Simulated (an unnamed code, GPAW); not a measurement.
# Work function of 1T-NbSSe monolayer at several levels, part 2 of 3

How far do functional and basis move the work function of 1T-NbSSe monolayer?

GPAW 26.7.0 and the unnamed code; unnamed-code plane waves; layer without images along its normal, relaxation of atoms and in-plane cell (the session's first sound run).

So far. Step 2 (Relaxation): The relaxation lowered the energy of the cell by 0.166 eV.

## (3) The slab's potential

With the geometry fixed, the planar mean of the potential gives the vacuum level on each side.

This step: GPAW, PAW setups; slab in vacuum (GPAW 26.7.0).

The cell differs from the one that the last finished run ended in (c 30.726 → 19.204 Å).

Contents of run.py:

```python
import json
import numpy as np
from ase import Atoms
from gpaw import GPAW, PW

slab = Atoms(
    ['Se', 'Nb', 'S'],
    positions=[
        [1.71798, 0.99188, 8.00000],
        [-0.00000, 0.00000, 9.71310],
        [0.00000, 1.98376, 11.20389]],
    cell=[[3.43597, 0.0, 0.0], [-1.71798, 2.97564, -0.0], [0.0, -0.0, 19.2039]],
    pbc=[True, True, False],
    magmoms=[0.0, 1.0, 0.0])

slab.calc = GPAW(mode=PW(400), xc='PBE', kpts={'size': (9, 9, 1), 'gamma': True},
                 occupations={'name': 'fermi-dirac', 'width': 0.05}, nbands='160%',
                 convergence={'density': 1e-05}, maxiter=200,
                 poissonsolver={'dipolelayer': 'xy'},
                 symmetry={'tolerance': 1e-3}, txt='slab.txt')
result = {}
energy = slab.get_potential_energy()
fermi = slab.calc.get_fermi_level()
v = slab.calc.get_electrostatic_potential().mean((0, 1)) - fermi
n = slab.calc.get_pseudo_density().mean((0, 1))
L = slab.cell[2, 2]
z = np.arange(len(v)) * L / len(v)
low, high = slab.positions[:, 2].min(), slab.positions[:, 2].max()
below, above = np.interp([low - 5.8, high + 5.8], z, v)
slopes = [np.interp(x, z, np.gradient(v, z)) for x in (low - 5.8, high + 5.8)]
eps = np.array([[slab.calc.get_eigenvalues(k, s) for k in range(len(slab.calc.get_ibz_k_points()))]
                for s in range(slab.calc.get_number_of_spins())]) - fermi
top, bottom = eps[eps < 0].max(), eps[eps > 0].min()
dipole = slab.get_dipole_moment()[2]
print(f'energy {energy:.4f} eV, Fermi level {fermi:.4f} eV, dipole {dipole:.5f} e A')
print(f'potential 5.8 A off the faces, from the Fermi level: lower {below:.4f} eV, upper {above:.4f} eV')
print(f'slope of the potential there: lower {slopes[0]:.5f}, upper {slopes[1]:.5f} eV/A')
print(f'nearest levels on the mesh: {top:.4f} and {bottom:.4f} eV')
print('magnetic moment', round(slab.get_magnetic_moment(), 3))
result.update(energy=energy, fermi=fermi, dipole=dipole, below=below, above=above, slopes=slopes, edges=[top, bottom],
              z=z.tolist(), v=v.tolist(), n=n.tolist(), positions=slab.positions.tolist(),
              forces=slab.get_forces(apply_constraint=False).tolist(), moments=slab.get_magnetic_moments().tolist())
json.dump(result, open('result.json', 'w'))
```

Started as:

```bash
$ OMP_NUM_THREADS=1 OPENBLAS_NUM_THREADS=1 python run.py
```

The program printed:

```text
energy -20.6865 eV, Fermi level -1.1700 eV, dipole -0.02219 e A
potential 5.8 A off the faces, from the Fermi level: lower 4.9541 eV, upper 5.3483 eV
slope of the potential there: lower -0.00002, upper 0.00004 eV/A
nearest levels on the mesh: -0.0376 and 0.0167 eV
magnetic moment 0.0
```

This step gave:

```
dipole along the normal                    : -0.02219 e·Å
levels nearest the Fermi level on the mesh : -0.03760, 0.01666 eV from the Fermi level
upper work function                        : 5.348 eV
lower work function                        : 4.954 eV
sum of the site moments                    : 0 μB
```

Table of electrostatic potential energy of an electron (without an applied field's), less the Fermi level, planar mean by z:

| z (Å) | electrostatic potential energy of an electron (without an applied field's), less the Fermi level, planar mean (eV) |
| --- | --- |
| 0.0 | 5.15 |
| 0.5 | 4.95 |
| 1.0 | 4.95 |
| 1.5 | 4.95 |
| 2.0 | 4.95 |
| 2.5 | 4.95 |
| 3.0 | 4.95 |
| 3.5 | 4.95 |
| 4.0 | 4.95 |
| 4.5 | 4.95 |
| 5.0 | 4.95 |
| 5.5 | 4.93 |
| 6.0 | 4.83 |
| 6.5 | 4.41 |
| 7.0 | 2.47 |
| 7.5 | -5.44 |
| 8.0 | -18.6 |
| 8.5 | -7.58 |
| 9.0 | -6.14 |
| 9.5 | -17.2 |
| 10.0 | -15.6 |
| 10.5 | -6.53 |
| 11.0 | -13.2 |
| 11.5 | -8.97 |
| 12.0 | 1.83 |
| 12.5 | 4.64 |
| 13.0 | 5.21 |
| 13.5 | 5.32 |
| 14.0 | 5.34 |
| 14.5 | 5.35 |
| 15.0 | 5.35 |
| 15.5 | 5.35 |
| 16.0 | 5.35 |
| 16.5 | 5.35 |
| 17.0 | 5.35 |
| 17.5 | 5.35 |
| 18.0 | 5.35 |
| 18.5 | 5.35 |
| 19.0 | 5.26 |

Table of pseudo valence density, planar mean by z:

z (Å), pseudo valence density, planar mean (e/Å³) and a bar from the least value:
```
     0.00       0.00 
     0.43       0.00 
     1.07       0.00 
     1.49       0.00 
     2.13       0.00 
     2.56       0.00 
     2.99       0.00 
     3.63       0.00 
     4.05       0.00 
     4.69       0.00 
     5.12       0.00 
     5.55       0.00 
     6.19       0.01 
     6.61       0.04 #
     7.25       0.22 ######
     7.68       0.35 #########
     8.11       0.25 #######
     8.75       0.38 ##########
     9.18       0.52 ##############
     9.82       1.13 ##############################
    10.24       0.57 ###############
    10.88       0.45 ############
    11.31       0.35 #########
    11.74       0.30 ########
    12.38       0.06 ##
    12.80       0.02 
    13.44       0.00 
    13.87       0.00 
    14.30       0.00 
    14.94       0.00 
    15.36       0.00 
    16.00       0.00 
    16.43       0.00 
    16.86       0.00 
    17.50       0.00 
    17.92       0.00 
    18.56       0.00 
    18.99       0.00
```

The potential is flat to 4.2e-5 eV/Å where it is read, so the vacuum is wide enough. The geometry is the other program's minimum; here the largest force on a free atom is 0.036 eV/Å.

## (4) Self-consistent run: xc = "LDA"

The same geometry under LDA, to see how far the functional moves the levels against the vacuum.

run.py, as its differences from that of step 3:

```diff
@@ -15,3 +15,3 @@
 
-slab.calc = GPAW(mode=PW(400), xc='PBE', kpts={'size': (9, 9, 1), 'gamma': True},
+slab.calc = GPAW(mode=PW(400), xc='LDA', kpts={'size': (9, 9, 1), 'gamma': True},
                  occupations={'name': 'fermi-dirac', 'width': 0.05}, nbands='160%',
```

The program printed:

```text
energy -22.9371 eV, Fermi level -1.4235 eV, dipole -0.01972 e A
potential 5.8 A off the faces, from the Fermi level: lower 5.2248 eV, upper 5.5755 eV
slope of the potential there: lower -0.00002, upper 0.00004 eV/A
nearest levels on the mesh: -0.0092 and 0.0122 eV
magnetic moment -0.0
```

This step gave:

```yaml
dipole_along_the_normal: -0.01972 e·Å
levels_nearest_the_fermi_level_on_the_mesh: -0.009218, 0.01225 eV from the Fermi level
upper_work_function: 5.575 eV
lower_work_function: 5.225 eV
```

Table of electrostatic potential energy of an electron (without an applied field's), less the Fermi level, planar mean by z:

z (Å), electrostatic potential energy of an electron (without an applied field's), less the Fermi level, planar mean (eV) and a bar from the least value:
```
        0        5.4 ##############################
        1        5.2 ##############################
        2        5.2 ##############################
        3        5.2 ##############################
        4        5.2 ##############################
        5        5.2 ##############################
        6        5.1 #############################
        7        2.7 ##########################
        8      -18.3 
        9       -5.8 ################
       10      -15.3 ####
       11      -13.0 #######
       12        2.0 ##########################
       13        5.4 ##############################
       14        5.6 ##############################
       15        5.6 ##############################
       16        5.6 ##############################
       17        5.6 ##############################
       18        5.6 ##############################
       19        5.5 ##############################
```

The pseudo valence density, planar mean by z:

z (Å), pseudo valence density, planar mean (e/Å³) and a bar from the least value:
```
     0.00       0.00 
     0.64       0.00 
     1.28       0.00 
     1.92       0.00 
     2.56       0.00 
     3.20       0.00 
     3.84       0.00 
     4.48       0.00 
     5.33       0.00 
     5.97       0.01 
     6.61       0.04 #
     7.25       0.22 ######
     7.89       0.23 ######
     8.54       0.42 ###########
     9.18       0.52 ##############
     9.82       1.13 ##############################
    10.46       0.46 ############
    11.10       0.39 ##########
    11.74       0.30 ########
    12.38       0.06 ##
    13.02       0.01 
    13.66       0.00 
    14.51       0.00 
    15.15       0.00 
    15.79       0.00 
    16.43       0.00 
    17.07       0.00 
    17.71       0.00 
    18.35       0.00 
    18.99       0.00
```

Force by atom:

| atom | x (eV/Å) | y (eV/Å) | z (eV/Å) | size |
| --- | --- | --- | --- | --- |
| Se1 | 0.000 | 0.000 | 0.625 | 0.625 |
| Nb2 | 0.000 | 0.000 | 0.004 | 0.004 |
| S3 | 0.000 | 0.000 | -0.629 | 0.629 |

The upper face's work function is 5.575 eV, against 5.348 eV in the first plane-wave PBE run at this geometry.

## (5) Self-consistent run: xc = "vdW-DF2"

The same geometry under vdW-DF2, to see how far the functional moves the levels against the vacuum (the van der Waals functionals take revPBE setups).

run.py, as its differences from that of step 4:

```diff
@@ -15,3 +15,3 @@
 
-slab.calc = GPAW(mode=PW(400), xc='LDA', kpts={'size': (9, 9, 1), 'gamma': True},
+slab.calc = GPAW(mode=PW(400), xc='vdW-DF2', kpts={'size': (9, 9, 1), 'gamma': True},
                  occupations={'name': 'fermi-dirac', 'width': 0.05}, nbands='160%',
```

The program printed:

```text
energy -193.9780 eV, Fermi level -1.3802 eV, dipole -0.02240 e A
potential 5.8 A off the faces, from the Fermi level: lower 5.2859 eV, upper 5.6838 eV
slope of the potential there: lower -0.00006, upper 0.00006 eV/A
nearest levels on the mesh: -0.0871 and 0.0185 eV
magnetic moment 0.0
```

Numbers from this step:

- dipole along the normal: -0.02240 e·Å
- levels nearest the Fermi level on the mesh: -0.08712, 0.01854 eV from the Fermi level
- upper work function: 5.684 eV
- lower work function: 5.286 eV

Electrostatic potential energy of an electron (without an applied field's), less the Fermi level, planar mean against z:

z (Å), electrostatic potential energy of an electron (without an applied field's), less the Fermi level, planar mean (eV) and a bar from the least value:
```
        0        5.5 ##############################
        1        5.3 ##############################
        2        5.3 ##############################
        3        5.3 ##############################
        4        5.3 ##############################
        5        5.3 #############################
        6        5.1 #############################
        7        2.6 ##########################
        8      -18.7 
        9       -6.4 ###############
       10      -15.8 ###
       11      -13.2 #######
       12        2.0 #########################
       13        5.5 ##############################
       14        5.7 ##############################
       15        5.7 ##############################
       16        5.7 ##############################
       17        5.7 ##############################
       18        5.7 ##############################
       19        5.6 ##############################
```

The upper face's work function is 5.684 eV, against 5.348 eV in the first plane-wave PBE run at this geometry.

## (6) Self-consistent run: xc = "revPBE"

The same geometry under revPBE, to see how far the functional moves the levels against the vacuum.

run.py, as its differences from that of step 5:

```diff
@@ -15,3 +15,3 @@
 
-slab.calc = GPAW(mode=PW(400), xc='vdW-DF2', kpts={'size': (9, 9, 1), 'gamma': True},
+slab.calc = GPAW(mode=PW(400), xc='revPBE', kpts={'size': (9, 9, 1), 'gamma': True},
                  occupations={'name': 'fermi-dirac', 'width': 0.05}, nbands='160%',
```

The program printed:

```text
energy -19.7376 eV, Fermi level -1.0853 eV, dipole -0.02281 e A
potential 5.8 A off the faces, from the Fermi level: lower 4.8548 eV, upper 5.2601 eV
slope of the potential there: lower -0.00002, upper 0.00004 eV/A
nearest levels on the mesh: -0.0467 and 0.0181 eV
magnetic moment 0.0
```

This step gave:

- dipole along the normal: -0.02281 e·Å
- levels nearest the Fermi level on the mesh: -0.04668, 0.01805 eV from the Fermi level
- upper work function: 5.260 eV
- lower work function: 4.855 eV

Electrostatic potential energy of an electron (without an applied field's), less the Fermi level, planar mean against z:

z (Å), electrostatic potential energy of an electron (without an applied field's), less the Fermi level, planar mean (eV) and a bar from the least value:
```
      0.0        5.1 ##############################
      0.5        4.9 #############################
      1.0        4.9 #############################
      1.5        4.9 #############################
      2.0        4.9 #############################
      2.5        4.9 #############################
      3.0        4.9 #############################
      3.5        4.9 #############################
      4.0        4.9 #############################
      4.5        4.9 #############################
      5.0        4.8 #############################
      5.5        4.8 #############################
      6.0        4.7 #############################
      6.5        4.3 #############################
      7.0        2.4 ##########################
      7.5       -5.5 #################
      8.0      -18.7 
      8.5       -7.6 ##############
      9.0       -6.2 ################
      9.5      -17.3 ##
     10.0      -15.7 ####
     10.5       -6.6 ###############
     11.0      -13.3 #######
     11.5       -9.0 ############
     12.0        1.8 ##########################
     12.5        4.6 #############################
     13.0        5.1 ##############################
     13.5        5.2 ##############################
     14.0        5.3 ##############################
     14.5        5.3 ##############################
     15.0        5.3 ##############################
     15.5        5.3 ##############################
     16.0        5.3 ##############################
     16.5        5.3 ##############################
     17.0        5.3 ##############################
     17.5        5.3 ##############################
     18.0        5.3 ##############################
     18.5        5.3 ##############################
     19.0        5.2 ##############################
```

The upper face's work function is 5.260 eV, against 5.348 eV in the first plane-wave PBE run at this geometry.

## (7) Real-space grid: mode = "fd"

A real-space grid is a second complete basis, so it checks the plane-wave result.

run.py, as its differences from that of step 6:

```diff
@@ -3,3 +3,3 @@
 from ase import Atoms
-from gpaw import GPAW, PW
+from gpaw import GPAW
 
@@ -15,3 +15,3 @@
 
-slab.calc = GPAW(mode=PW(400), xc='revPBE', kpts={'size': (9, 9, 1), 'gamma': True},
+slab.calc = GPAW(mode='fd', h=0.18, xc='PBE', kpts={'size': (9, 9, 1), 'gamma': True},
                  occupations={'name': 'fermi-dirac', 'width': 0.05}, nbands='160%',
```

The program printed:

```text
energy -20.6522 eV, Fermi level -5.1506 eV, dipole -0.02223 e A
potential 5.8 A off the faces, from the Fermi level: lower 4.9539 eV, upper 5.3473 eV
slope of the potential there: lower -0.00001, upper 0.00000 eV/A
nearest levels on the mesh: -0.0371 and 0.0164 eV
magnetic moment 0.0
```

This step gave:

- dipole along the normal: -0.02223 e·Å
- levels nearest the Fermi level on the mesh: -0.03713, 0.01643 eV from the Fermi level
- upper work function: 5.347 eV
- lower work function: 4.954 eV

The electrostatic potential energy of an electron (without an applied field's), less the Fermi level, planar mean by z:

| z (Å) | electrostatic potential energy of an electron (without an applied field's), less the Fermi level, planar mean (eV) |
| --- | --- |
| 0 | 5.15 |
| 1 | 4.95 |
| 2 | 4.95 |
| 3 | 4.95 |
| 4 | 4.95 |
| 5 | 4.95 |
| 6 | 4.83 |
| 7 | 2.48 |
| 8 | -18.6 |
| 9 | -6.10 |
| 10 | -15.6 |
| 11 | -13.2 |
| 12 | 1.87 |
| 13 | 5.21 |
| 14 | 5.34 |
| 15 | 5.35 |
| 16 | 5.35 |
| 17 | 5.35 |
| 18 | 5.35 |
| 19 | 5.35 |

The upper face's work function is 5.347 eV, against 5.348 eV in the first plane-wave PBE run at this geometry.

## (8) Atomic orbitals: mode = "lcao"

Atom-centred orbitals end a few angstrom from the surface, which tests how much the density's tail matters.

run.py, as its differences from that of step 7:

```diff
@@ -15,4 +15,4 @@
 
-slab.calc = GPAW(mode='fd', h=0.18, xc='PBE', kpts={'size': (9, 9, 1), 'gamma': True},
-                 occupations={'name': 'fermi-dirac', 'width': 0.05}, nbands='160%',
+slab.calc = GPAW(mode='lcao', basis='dzp', h=0.18, xc='PBE', kpts={'size': (9, 9, 1), 'gamma': True},
+                 occupations={'name': 'fermi-dirac', 'width': 0.05}, nbands='120%',
                  convergence={'density': 1e-05}, maxiter=200,
```

The program printed:

```text
energy -19.7994 eV, Fermi level -5.1624 eV, dipole -0.02513 e A
potential 5.8 A off the faces, from the Fermi level: lower 4.9401 eV, upper 5.3848 eV
slope of the potential there: lower 0.00000, upper 0.00000 eV/A
nearest levels on the mesh: -0.0017 and 0.0094 eV
magnetic moment 0.0
```

This step gave:

| Item | Value |
| --- | --- |
| dipole along the normal | -0.02513 e·Å |
| levels nearest the Fermi level on the mesh | -0.001700, 0.009357 eV from the Fermi level |
| upper work function | 5.385 eV |
| lower work function | 4.940 eV |

The electrostatic potential energy of an electron (without an applied field's), less the Fermi level, planar mean by z:

| z (Å) | electrostatic potential energy of an electron (without an applied field's), less the Fermi level, planar mean (eV) |
| --- | --- |
| 0.0 | 5.16 |
| 0.5 | 4.94 |
| 1.0 | 4.94 |
| 1.5 | 4.94 |
| 2.0 | 4.94 |
| 2.5 | 4.94 |
| 3.0 | 4.94 |
| 3.5 | 4.94 |
| 4.0 | 4.94 |
| 4.5 | 4.94 |
| 5.0 | 4.94 |
| 5.5 | 4.93 |
| 6.0 | 4.86 |
| 6.5 | 4.46 |
| 7.0 | 2.54 |
| 7.5 | -5.41 |
| 8.0 | -18.7 |
| 8.5 | -7.67 |
| 9.0 | -6.26 |
| 9.5 | -17.3 |
| 10.0 | -15.7 |
| 10.5 | -6.55 |
| 11.0 | -13.2 |
| 11.5 | -8.96 |
| 12.0 | 1.93 |
| 12.5 | 4.71 |
| 13.0 | 5.27 |
| 13.5 | 5.37 |
| 14.0 | 5.38 |
| 14.5 | 5.38 |
| 15.0 | 5.38 |
| 15.5 | 5.38 |
| 16.0 | 5.38 |
| 16.5 | 5.38 |
| 17.0 | 5.38 |
| 17.5 | 5.38 |
| 18.0 | 5.38 |
| 18.5 | 5.38 |
| 19.0 | 5.38 |

The upper face's work function is 5.385 eV, against 5.348 eV in the first plane-wave PBE run at this geometry.

## (9) All levels side by side

Results by setting:

| no. | run | upper work function (eV) | lower work function (eV) |
| --- | --- | --- | --- |
| 1 | pw | 5.348 | 4.954 |
| 2 | LDA | 5.575 | 5.225 |
| 3 | vdW DF2 | 5.684 | 5.286 |
| 4 | revPBE | 5.260 | 4.855 |
| 5 | fd | 5.347 | 4.954 |
| 6 | lcao | 5.385 | 4.940 |

(Part 2 of 3 ends here.)

[Logs are printed without paths, hosts, clocks, repeated set-up lines and the standing remarks that a program may print on its own settings, such as how far it seeks lower states.]

[Hosts, paths, dates, database ids (printed as entryN), source tags and the programs' standing remarks are cut or masked in the printed files.]
